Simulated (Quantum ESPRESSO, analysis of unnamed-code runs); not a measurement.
Computed results, one entry a study.

## Si (Fd-3m):O_Si (A centre) (0), modes by finite differences (Quantum ESPRESSO)

The cell holds 32 atoms: 31 Si and 1 O. Its edges and angles: a = 9.471 Å, b = 9.471 Å, c = 9.471 Å, α = 109.5°, β = 109.5°, γ = 109.5°. It derives from Si. Nearest the centre at fractional (0.250, 0.250, 0.500): O6 at 1.30 Å, Si27 at 2.09 Å, Si22 at 2.09 Å, Si18 at 2.29 Å, Si21 at 2.30 Å, Si3 at 3.50 Å, Si1 at 3.50 Å, Si11 at 3.50 Å.

| Property | Result |
| --- | --- |
| method | Quantum ESPRESSO plane-wave DFT, PBE, GBRV 1.5 PBE potentials; relaxation of all atoms of a defect supercell at fixed charge in a uniform background (and 2 further levels or steps) |
| program | Quantum ESPRESSO 7.5 and analysis of the unnamed code runs 0.2.0 |
| settings of one run | cutoff 612.256 eV, 73 bands, potential files Si: si_pbe_v1.uspp.F.UPF, O: o_pbe_v1.2.uspp.F.UPF, valence Si: 4.0, O: 6.0 e, potential kinds Si: us, O: us |
| cost | 49 runs, 39 min in all on 4 MPI ranks of Arm Neoverse V1, shared host (the runs of this entry) |
| notes | The program’s warnings: negative rho. Limits: harmonic modes at zero temperature, one cell at the zone centre, and PBE’s own bond lengths, which move frequencies by a few per cent; hydrogen in a bridge or a short hydrogen bond is strongly anharmonic, and modes on the outer displaced atoms depend on the cut. |
| atoms displaced | 8 |
| highest modes | 842, 503, 463, 458 cm⁻¹ |
| highest mode lies on | O6, share 0.79 |

The highest mode lies at 842 cm⁻¹, with a share of 0.79 on O6. In the relaxed cell the nearest neighbours of O6 are Si18 at 1.69 Å, Si21 at 1.69 Å and Si13 at 3.17 Å.

[Hosts, paths, dates, database ids (printed as entryN), source tags and the programs' standing remarks are cut or masked in the printed files.]
